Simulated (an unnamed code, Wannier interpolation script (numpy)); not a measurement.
**Spin Hall response of 2H MoS2 monolayer**

How well does 2H MoS2 monolayer turn a charge current into a spin current?

Method: PBE, plane waves, spinors with spin–orbit coupling; Wannier interpolation on the unnamed code's states.

### 1. Set-up

The cell holds 3 atoms: 1 Mo and 2 S. Its edges and angles: a = 3.300 Å, b = 3.300 Å, c = 16.350 Å, α = 90.0°, β = 90.0°, γ = 120.0°. own sheet built from covalent radii, 13 A of vacuum; start for a relaxation. Vacuum lies along c.

 

### 2. Coarse relaxation

The built sheet is only a guess, so atoms and in-plane cell are relaxed first, cheaply: no spin–orbit coupling and a coarse mesh. The height of the cell is held.

The input, input.yaml:

```yaml
crystal:
  lattice:
    - [3.29966, 0.0, 0.0]
    - [-1.64983, 2.857589, 0.0]
    - [0.0, 0.0, 16.35]
  atoms:
    - { symbol: Mo, position: [0.0, 0.0, 0.5] }
    - { symbol: S, position: [0.33333333, 0.66666667, 0.60258482] }
    - { symbol: S, position: [0.33333333, 0.66666667, 0.39741518] }
kpoints:
  mp_grid: { grid: [6, 6, 1] }
scf:
  occupations: { method: fermi_dirac, width: 0.05 }
  max_iter: 100
  lower_state_search: "off"
hamiltonian:
  xc: pbe
  pseudopotentials: { kind: paw, paw: { folder: soft_1 } }
relax:
  adjacent_minimum: "off"
  f_tol: 0.05
  max_steps: 40
  cell: { fix: [c, alpha, beta] }
```

Run with:

```sh
$ dft run input.yaml --threads 4 --pin off --max-ram 10240MiB --backend cpu --events-out ev --progress --plain --runs-dir out
```

Numbers of over 12 decimals in the logs are rounded to 6 here.

The log of the run:

```text
Engine: dft, aarch64-unknown-linux-gnu
Pseudopotentials: kind: paw
Pseudopotential: Mo, paw, valence charge 14, recommended cutoff 420 eV (normal), soft_1/Mo.paw
Pseudopotential: S, paw, valence charge 6, recommended cutoff 420 eV (normal), soft_1/S.paw
Functional definition: PBE
  parameter kappa = 0.804
  parameter beta = 0.066725
  exchange = pbe_x(kappa = kappa, mu = beta*pi^2/3)
[...]
F+E_penalty+E_count = -6762.84946950 eV   max|allowed force component| = 1.398e-3 eV/Å   (the final SCF, on the basis selected at the relaxed cell)
  cell:  # Å, volume = 143.6122 Å³
    - [3.184722, 0.0, 0]
    - [-1.592361, 2.758050, 0]
    - [0, 0, 16.35]
  atoms:
    - { symbol: Mo, position: [3.7007434429898756e-17, 3.289549685743081e-17, 0.5] }
    - { symbol: S, position: [0.333333, 0.666667, 0.595596] }
    - { symbol: S, position: [0.333333, 0.666667, 0.404404] }
[key lines of the parts left out:]
SCF converged after 7 iterations
Free energy (F): -6762.849469 eV
Fermi energy:    0.926704 eV
P = ⅓ Tr σ = -0.0063 GPa (-0.063 kbar)
```

It took 3.5 s on 4 threads of Arm Neoverse V1, shared host; peak memory 0.38 GiB.

The steps of the relaxation:

```csv
step,energy less that of the first step (eV),largest force component (eV/Å),pressure (GPa),volume (Å³)
1,0.0000,2.2142,-6.04,154.17
2,-0.3608,1.2596,1.16,148.74
3,-0.4609,0.2383,-0.16,142.28
4,-0.4659,0.0226,-0.06,143.68
5,-0.4659,0.0017,-0.01,143.61
6*,-0.4653,0.0014,-0.01,143.61
```

Relaxation steps marked * repeat the geometry before them on a plane-wave basis chosen anew for their cell, so energy and pressure can jump there.

Forces are held to the 12 operations that the run works with; a distortion that breaks them can't arise in this run.

```csv
cell as run,before,after,change
a (Å),3.300,3.185,-3.5 %
b (Å),3.300,3.185,-3.5 %
```

The atoms that moved most (Å, along periodic axes as changes of fractional coordinates times the final cell, across vacuum about the mean position):

```csv
atom,dx,dy,dz,length
S3,0.000,0.000,0.114,0.114
S2,0.000,0.000,-0.114,0.114
```

The relaxed structure:

```
Mo S
1.0
     3.18472    0.00000    0.00000
    -1.59236    2.75805    0.00000
     0.00000    0.00000   16.35000
Mo S
1 2
Direct
  0.00000 0.00000 0.50000
  0.33333 0.66667 0.59560
  0.33333 0.66667 0.40440
```

### 3. Relaxation

A finer mesh and a tighter force limit carry the relaxation on; a new start also renews the basis for the changed cell.

input.yaml, the sections that differ from step 2:

```yaml
crystal:
  lattice:
    - [3.1847218715, 0.0, 0.0]
    - [-1.5923609357, 2.7580500447, 0.0]
    - [0.0, 0.0, 16.35]
  atoms:
    - { symbol: Mo, position: [0.0, 0.0, 0.5] }
    - { symbol: S, position: [0.3333333333, 0.6666666667, 0.5955958072] }
    - { symbol: S, position: [0.3333333333, 0.6666666667, 0.4044041928] }
kpoints:
  mp_grid: { grid: [9, 9, 1] }
relax:
  adjacent_minimum: "off"
  f_tol: 0.01
  max_steps: 60
  cell: { fix: [c, alpha, beta] }
# scf, hamiltonian: as in step 2
```

The log of the run:

```text
[...]
Crystal: 3 atoms, lattice volume = 143.612 Å³
Basis set: ecut = 420 eV, 2827 PW (Γ), exchange–correlation on 48×48×240 points (8 copies of the dense FFT grid, shifted against one another)
Bands: 17, of which v1, the nominal top of the filled ones, is band 13 counted from 1 (12 counted from 0)
Symmetry: 12 space group operations
[...]
k-points: 12 of 81 (time reversal used)
[...]
P = ⅓ Tr σ = -0.0105 GPa (-0.105 kbar)
--- Relaxed structure (1 steps of the walk, 1 accepted, 1 SCFs on fresh bases) ---
[...]
cell:  # Å, volume = 143.6122 Å³
    - [3.184722, -2.8867529090545957e-11, 0.0]
    - [-1.592361, 2.758050, 0.0]
    - [0.0, 0.0, 16.35]
  atoms:
    - { symbol: Mo, position: [0.0, -2.878355989888597e-17, 0.5] }
    - { symbol: S, position: [0.333333, 0.666667, 0.5955958072] }
    - { symbol: S, position: [0.333333, 0.666667, 0.4044041928] }
[key lines of the parts left out:]
SCF converged after 6 iterations
Free energy (F): -6762.850712 eV
Fermi energy:    0.932898 eV
```

It took 1.9 s on 4 threads; peak memory 0.38 GiB.

Little changed from the start: no atom moved by 0.005 Å and no cell edge by 0.1 %.

The relaxations use PAW potentials, the runs below norm-conserving ones.

### 4. SCF on spinors

A spin Hall current needs spin–orbit coupling here, so the states are spinors from the start. The run fixes the density and the energy scale for the windows of the Wannier step. A path through the zone is solved too, as a test for the model.

The input, input.yaml:

```yaml
crystal:
  lattice:
    - [3.1847218715, 0.0, 0.0]
    - [-1.5923609357, 2.7580500447, 0.0]
    - [0.0, 0.0, 16.35]
  atoms:
    - { symbol: Mo, position: [0.0, 0.0, 0.5] }
    - { symbol: S, position: [0.3333333333, 0.6666666667, 0.5955958072] }
    - { symbol: S, position: [0.3333333333, 0.6666666667, 0.4044041928] }
kpoints:
  mp_grid: { grid: [8, 8, 1] }
  band_path:
    path:
      - [0.0, 0.0, 0.0]
      - [0.5, 0.0, 0.0]
      - [0.3333333333, 0.3333333333, 0.0]
      - [0.0, 0.0, 0.0]
    npoints: 15
scf:
  occupations: { method: fermi_dirac, width: 0.05 }
  n_extra_bands: 12
  max_iter: 120
  lower_state_search: "off"
hamiltonian:
  xc: pbe
  pseudopotentials: { kind: nc_fr }
magnetization:
  noncollinear: true
  spin_orbit: true
basis:
  ecutwfc: 870.0
output:
  write_bands: true
  eigenvalues: true
checkpoint:
  write: ck
```

The log of the run:

```text
Warning: basis.ecutwfc = 870 eV is below the records' recommended 1088.45545 eV, and the density's cutoff is lower with it unless basis.ecutrho_ratio is high enough to keep the records' density cutoff: compare with a run at a higher cutoff
[...]
non-collinear run that drives no moment, with spin-orbit: no starting moment large enough to seed its density (crystal.atoms[].spin), no starting occupations that ask for one, no magnetisation constraint and no magnetic field, so the semilocal B_xc is pinned to zero
Crystal: 3 atoms, lattice volume = 143.612 Å³
Basis set: ecut = 870 eV, 8425 PW (Γ)
Bands: 38, of which v1, the nominal top of the filled ones, is band 26 counted from 1 (25 counted from 0)
Symmetry: 12 space group operations + 12 with time reversal
[...]
k-points: 10 of 64 (time reversal used)
Projection manifold: j_resolved (fully-relativistic pseudo-atomic orbitals)
[...]
SCF iter   1: F=—  HF=-2516.984639 eV  |F-HF|=—  |Δ(HF+E_count)|=         —  Δρ=5.58e-2  dr2=6.74e0  dr2_m=0.00e0 (ungated)  ethr=3.10e-3  |M|=0.00e0 ∫|m|=0.00e0 μB  |m|>n=0.0e0 m-floor=0.0e0 τ_xc=0.0e0  β_m=0.30  ⟨swp⟩=16.1  Hψ=3252  notcnv=0  defer=3
[...]
SCF iter   9: F=-2515.504135 eV  HF=-2515.504135 eV  |F-HF|=6.57e-10  |Δ(HF+E_count)|=   6.75e-8  Δρ=1.87e-6  dr2=2.60e-9  dr2_m=0.00e0 (ungated)  ethr=3.85e-10  |M|=0.00e0 ∫|m|=0.00e0 μB  |m|>n=0.0e0 m-floor=0.0e0 τ_xc=0.0e0  ⟨swp⟩=15.9  Hψ=2203  notcnv=0
SCF 1 converged in 9 iterations: F = -2515.504135 eV  dr2 = 2.60e-9
NSCF: frozen V_eff on 46 k-points
SCF converged after 9 iterations
Magnetization: |M| = 0.0000 μB,  M = (+0.0000, +0.0000, +0.0000) μB
Absolute magnetization: 0.0000 μB (∫|m|)
  site 0: m = (+0.0000, +0.0000, +0.0000) μB, |m| = 0.0000 μB  (R = 1.00 Å)
  site 1: m = (+0.0000, +0.0000, +0.0000) μB, |m| = 0.0000 μB  (R = 1.00 Å)
  site 2: m = (+0.0000, +0.0000, +0.0000) μB, |m| = 0.0000 μB  (R = 1.00 Å)
Free energy (F): -2515.504135 eV
[...]
Internal energy: -2515.504135 eV  (E = F + TS)
E sigma→0 (E₀):  -2515.504135 eV
Fermi energy:    1.025653 eV
[...]
--- Band table (eV; the first three rows and the last of 10) ---
  k-point 0: bands = [... 22 lower, -1.3273, -1.3273, 0.1393, 0.1393, 2.8478, 2.8478, 2.9269, 2.9269, ... 8 higher]
  k-point 1: bands = [... 22 lower, -0.9352, -0.9352, -0.0002, -0.0002, 2.6143, 2.6143, 2.6982, 2.6982, ... 8 higher]
  k-point 2: bands = [... 22 lower, -1.1816, -1.1816, -0.5778, -0.5778, 2.2990, 2.2990, 2.4916, 2.4916, ... 8 higher]
  k-point 9: bands = [... 22 lower, -1.8891, -1.8798, -0.0764, 0.0561, 1.9637, 1.9813, 3.2769, 3.2898, ... 8 higher]
```

The job ended after 40 s (4 threads; peak memory 1.3 GiB; 2.7 min of CPU time).

The column dr2 measures how far the density is from self-consistency, as an energy; F and HF (Harris–Foulkes) agree once it is small.

Numbers from this step:

| Quantity | Value |
| --- | --- |
| Fermi energy | 1.026 eV |
| gap, the smaller of mesh and path | 1.599 eV |

The run, held to time reversal, converged; its Fermi energy lies at 1.03 eV on this program's zero.

The cutoff lies under the one recommended for these potentials, to save time; total energies need not be converged at it.

### 5. Topological invariants

The run restarts from the converged density, follows the filled states over planes of the zone, and reads parities where the symmetry of the state allows it.

input.yaml, the sections that differ from step 4:

```yaml
kpoints:
  mp_grid: { grid: [8, 8, 1] }
checkpoint:
  read: ck
output:
  topological_invariants: true
# crystal, scf, hamiltonian, magnetization, basis: as in step 4
```

The log of the run:

```text
[...]
Crystal: 3 atoms, lattice volume = 143.612 Å³
Basis set: ecut = 870 eV, 8425 PW (Γ)
Bands: 38, of which v1, the nominal top of the filled ones, is band 26 counted from 1 (25 counted from 0)
[... 1 set-up line left out ...]
[...]
k-points: 10 of 64 (time reversal used)
[...]
--- Topological invariants of the lowest 26 bands, as many as the electrons (of this functional, at the state reached) ---
  two sampled axes: the sheet's index is ν = 0
  bands 26 and 27 are separated throughout the plane, as estimated from the states at the SCF's k-points
  smallest direct gap kept (no minimum is searched for): 1.5996 eV, known to 1.3e-3 eV, at k = (0.3346, 0.3346, 0.0000) in reciprocal vectors
  plane       ν
  k3 = 0      0
[key lines of the parts left out:]
Converged-ψ floor refinement (derivative, response, wavefunction or occupation consumer): ⟨swp⟩=10.7  Hψ=3898  notcnv=0
SCF converged after 3 iterations
Magnetization: |M| = 0.0000 μB,  M = (+0.0000, +0.0000, +0.0000) μB
Free energy (F): -2515.504135 eV
Fermi energy:    1.025641 eV
```

It took 37 s on 4 threads; peak memory 1.3 GiB; 2.4 min of CPU time.

Planes of the zone:

```csv
normal,place,result
b3,centre,ν = 0
```

The Z₂ index is 0: no edge states are protected by time reversal.

### 6. Overlaps and projections

Hall sums need up to millions of k-points, far too many to solve directly. Wannier functions carry the Hamiltonian from a coarse mesh to any point. States in the frozen window are kept exactly on the mesh, and the wide outer window gives the s and p orbitals states to project on.

Trial orbitals: Mo 5s, Mo 4d, S 3s and S 3p (28 spinor functions). The windows are counted from 0.99 eV, midway between the highest filled and the lowest empty state of the run before: outer to 11.9 eV above it, frozen to 3.8 eV.

input.yaml: that of step 5 with these lines changed.

```diff
@@ -26,3 +26,12 @@
   read: ck
+  post_process_only: true
 output:
-  topological_invariants: true
+  wannier:
+    kmesh: [5, 5, 1]
+    projections:
+      - { species: Mo, l: s, shell: 5 }
+      - { species: Mo, l: d, shell: 4 }
+      - { species: S, l: s, shell: 3 }
+      - { species: S, l: p, shell: 3 }
+    seedname: w
+    disentanglement: { window: [-14.09, 12.85], frozen_window: [-14.09, 4.79] }
```

The log of the run:

```text
[...]
Crystal: 3 atoms, lattice volume = 143.612 Å³
Basis set: ecut = 870 eV, 8425 PW (Γ)
Bands: 38, of which v1, the nominal top of the filled ones, is band 26 counted from 1 (25 counted from 0)
[... 1 set-up line left out ...]
[...]
k-points: 10 of 64 (time reversal used)
Projection manifold: j_resolved (fully-relativistic pseudo-atomic orbitals)
[...]
SCF 1: post-processed at a frozen density
[...]
WARN: eigensolver did not converge in 8 slots of this pass, the one above among them; of largest residual over every band (k=2): 4 band(s) unlocked (lowest unlocked band 34, counted from 0; max residual 1.81e-1 eV among the unlocked bands, 1.81e-1 eV over every band); of lowest unlocked band (k=0): band 34
the Wannier pass solved 8 of the 25 points of its mesh, and has the states at the others by symmetry: states obtained by the crystal's operations at points that were solved too leave a residual of 2.86e-13 eV (read by the count's bands and the next), within 1.11e-5 eV
[...]
post-processed at a frozen density (a non-self-consistent diagonalisation pass)
Frozen density: held to its close (this run's Kohn–Sham map moves it by 0.991 times the closing residual that it is held to, a close tighter than 2.5e-8 e/Å³ being held as that figure; up to 4 times is held)
Magnetization: |M| = 0.0000 μB,  M = (+0.0000, +0.0000, +0.0000) μB
Absolute magnetization: 0.0000 μB (∫|m|)
  site 0: m = (+0.0000, +0.0000, +0.0000) μB, |m| = 0.0000 μB  (R = 1.00 Å)
  site 1: m = (+0.0000, +0.0000, +0.0000) μB, |m| = 0.0000 μB  (R = 1.00 Å)
  site 2: m = (+0.0000, +0.0000, +0.0000) μB, |m| = 0.0000 μB  (R = 1.00 Å)
Free energy (F): -2515.504135 eV
[...]
Internal energy: -2515.504135 eV  (E = F + TS)
E sigma→0 (E₀):  -2515.504135 eV
Fermi energy:    1.025653 eV
[...]
--- Band table (eV; the first three rows and the last of 10) ---
  k-point 0: bands = [... 22 lower, -1.3273, -1.3273, 0.1393, 0.1393, 2.8478, 2.8478, 2.9269, 2.9269, ... 8 higher]
  k-point 1: bands = [... 22 lower, -0.9352, -0.9352, -0.0002, -0.0002, 2.6143, 2.6143, 2.6982, 2.6982, ... 8 higher]
  k-point 2: bands = [... 22 lower, -1.1816, -1.1816, -0.5778, -0.5778, 2.2990, 2.2990, 2.4916, 2.4916, ... 8 higher]
  k-point 9: bands = [... 22 lower, -1.8891, -1.8798, -0.0764, 0.0561, 1.9637, 1.9813, 3.2769, 3.2898, ... 8 higher]
```

Elapsed: 48 s, on 4 threads; peak memory 1.2 GiB.

The run warns that some states missed the solver's threshold; the test on the path below shows whether that reached the model.

The run wrote the overlaps, projections and energies for the next step.

### 7. Sums over the zone

Now the model is summed over the zone. Several meshes show the convergence; the finer ones use the symmetry of the state to skip equivalent points.

A script picks the subspace from the projections, lowers the spread by a short descent, and takes spin and orbital operators from the orthonormalised projections. Pairs of states closer than 0.02 eV are damped in the spin and orbital sums (the key broadening serves the optics alone). Meshes are rounded to multiples of the Wannier mesh, and the results are averaged over the point group, which imposes its zeros and equalities. The tops of the windows are set anew from the energies on the Wannier mesh. The cell holds 16.4 Å along the normal, vacuum included. Logs give S/cm of that cell; tables and results give the sheet's conductance, and components with a current or field along the normal have no meaning.

The input, berry.in:

```
seed = w
model = projections
fermi_energy = 0.99243
temperature = 100
threads = 4
meshes = 60 60 1  125 125 1  190 190 1
reduce_mesh = true
outer_window = -14.09 12.55
frozen_window = -14.09 4.79
subspace_iterations = 15
spread_steps = 150
start = atomic
broadening = 0.1
plane = -0.5 -0.5 -0.0  1 0 0  0 1 0
plane_points = 61
bands_file = bands.tsv
path = 0 0 0  0.5 0 0  0.33333333 0.33333333 0  0 0 0
check_window = 2.3
```

Run with:

```sh
$ python berry.py berry.in
```

The log of the run:

```text
Wannier interpolation of Berry-phase quantities

 bands 58, functions 28, k-points 25 (5 5 1), neighbours 8
 states in the outer window: 44 to 49; frozen: 26 to 26
 subspace: Omega_I = 33.3948 A^2 after 15 iterations; least singular value of the projections 9.49e-02; spread descent 150 steps; share on the trial orbitals 0.9587
 total spread 48.3406 A^2
   n      centre (A)                     spread (A^2)
   1   -0.0012    0.0187    8.1750     4.5028
   2    0.0000    0.0192    8.1750     4.5030
   3   -0.0002    0.0222    8.1750     3.5394
   4    0.0000    0.0222    8.1750     3.5392
   5    0.0000    0.0002    8.1750     1.4833
   6    0.0000    0.0002    8.1750     1.4833
[...]
sums are averaged over 24 operations of the point group (12 with time reversal)

 bands on the path within 2.3 eV of the Fermi level: miss against the run's own, r.m.s. 80.3 meV, largest 629 meV (772 levels)
 model ready after 4 s

 anomalous Hall conductivity at the Fermi level (S/cm)
   mesh            T = 0: yz          zx          xy    |  T: yz          zx          xy       seconds   points summed
   60   60    1          0.0         0.0         0.0  |         0.0         0.0         0.0       1.5      3600
  125  125    1          0.0         0.0         0.0  |         0.0         0.0         0.0       0.8      1625
  190  190    1          0.0         0.0         0.0  |         0.0         0.0         0.0       1.5      3500
 mesh 60 60 1: spin Hall z:xy x:yz y:zx       4.5       1.0       1.5; orbital     575.5     118.5     385.6; Nernst   0.000   0.000   0.000
 mesh 125 125 1: spin Hall z:xy x:yz y:zx     -62.6       1.0       1.2; orbital     606.6     117.5     378.3; Nernst   0.000   0.000   0.000
 mesh 190 190 1: spin Hall z:xy x:yz y:zx     -62.7       1.0       1.2; orbital     606.6     117.5     378.3; Nernst   0.000   0.000   0.000
 largest part removed by the averaging on the shifted mesh 60 60 1 (noise of model and mesh): ahc 0, shc 0, ohc 2

 at the Fermi level, T = 100 K: states below 18.000, density of states 0.000 /eV a cell
[...]
plasma energies xx yy zz (eV):    0.000    0.000    0.000
[...]
spin Hall conductivity ((hbar/e) S/cm); rows current, columns field
   x         0.0        0.0        0.0
             0.0        0.0        1.0
             0.0       -1.2        0.0
   y         0.0        0.0       -1.0
             0.0        0.0        0.0
             1.2        0.0        0.0
   z         0.0      -62.7        0.0
            62.7        0.0        0.0
             0.0        0.0        0.0
 orbital (atom-centred) Hall conductivity ((hbar/e) S/cm); rows current, columns field
   x         0.0        0.0        0.0
             0.0        0.0      117.5
             0.0     -378.3        0.0
   y         0.0        0.0     -117.5
             0.0        0.0        0.0
           378.3        0.0        0.0
   z         0.0      606.6        0.0
          -606.6        0.0        0.0
             0.0        0.0        0.0
[...]
curvature map on 61 x 61 points: largest |Omega| x y z (A^2)        0.0        0.0       77.6

 done after 9 s
```

It took 9.8 s on 4 threads; peak memory 0.13 GiB; 20 s of CPU time.

The model misses the run's bands near the Fermi energy by more than 50 meV r.m.s. or 400 meV, so its sums are not taken as properties.

Read from the output:

| Property | Result |
| --- | --- |
| least singular value of the projections | 0.09494 |
| miss along the path near the Fermi energy, r.m.s. | 0.08025 eV |
| miss along the path near the Fermi energy, largest | 0.6285 eV |

### 8. Outcome

| Property | Result |
| --- | --- |
| Hall conductivities | none obtained |

What this shows: No Hall value is taken from this chain: the model missed its limits, as told above.

[Logs and program files are shortened in this print: banners, set-up blocks, solver, clock and traceback lines can be left out without a mark of their own.]

[Logs are printed without paths, hosts, clocks, repeated set-up lines and the standing remarks that a program may print on its own settings, such as how far it seeks lower states.]

[Hosts, paths, dates, database ids (printed as entryN), source tags and the programs' standing remarks are cut or masked in the printed files.]

[Where a cell is said to come from a database of computed structures, the database is the Materials Project.]

[Lattice constants of own cells that a recipe calls measured were typed without a cited source.]
